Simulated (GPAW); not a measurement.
ZrS2 (1T monolayer), treated twice.

The cell holds 3 atoms: 1 Zr and 2 S. Cell: a = 3.596 Å, b = 3.596 Å, c = 14.300 Å, α = 90.0°, β = 90.0°, γ = 120.0°. Vacuum lies along c.

```xyz
3
Lattice="3.5958 0.0000 0.0000 -1.7979 3.1140 0.0000 0.0000 0.0000 14.3000" Properties=species:S:1:pos:R:3
Zr    0.0000    0.0000    7.1500
S     0.0000    2.0760    8.5900
S     1.7979    1.0380    5.7100
```

The structure was relaxed with LDA. The runs that relaxed it are not among those shown.

The first (GPAW, one-shot HSE06 on LDA, PAW, 12×12×1 mesh, static) moved the gap on the mesh from 0.95 eV to 2.08 eV.

**Question.** What gap does the second give (GPAW, G0W0 on LDA, extrapolated in the cutoff, PAW, 12×12×1 mesh, screening to 100 eV, full frequency, Hilbert transform)?

2.61 eV, that is +0.53 eV from the first. The hybrid holds a fixed share of exchange, while G0W0 computes the screening of this system.

These stock PAW sets were not made for GW.

In the G0W0, extrapolated in the cutoff run levels were corrected at 2 k points alone, so a gap called «on the mesh» is the least over those, and an edge elsewhere would be missed.

Wall times in the study that this comes from, which may hold more runs than are used here (GPAW, ZrS2, 3 atoms, k-mesh 12×12×1, cutoff 450 eV), all on 16 MPI ranks of Arm Neoverse V2, shared host:

| run | level | bands | screening cutoff | frequencies | wall time |
| --- | --- | --- | --- | --- | --- |
| SCF | LDA | – | – | – | 5.8 s |
| states at fixed density | LDA | 373 | – | – | 1.8 min |
| hybrid levels | HSE06 on LDA | – | – | – | 3.3 s |
| G0W0 | LDA | – | 100 eV | full frequency | 15 min |

Each time is that of one step. Some steps read the files of earlier runs, which need not all be listed here.

[Paths, hosts, dates, memory and timing lines, banners, echoed tables and standing remarks are left out of the program output.]

[Logs are printed without paths, hosts, clocks, repeated set-up lines and the standing remarks that a program may print on its own settings, such as how far it seeks lower states.]

[Runs of the session that timed out or met a known fault of the program may be left out.]

[Hosts, paths, dates, database ids (printed as entryN), source tags and the programs' standing remarks are cut or masked in the printed files.]
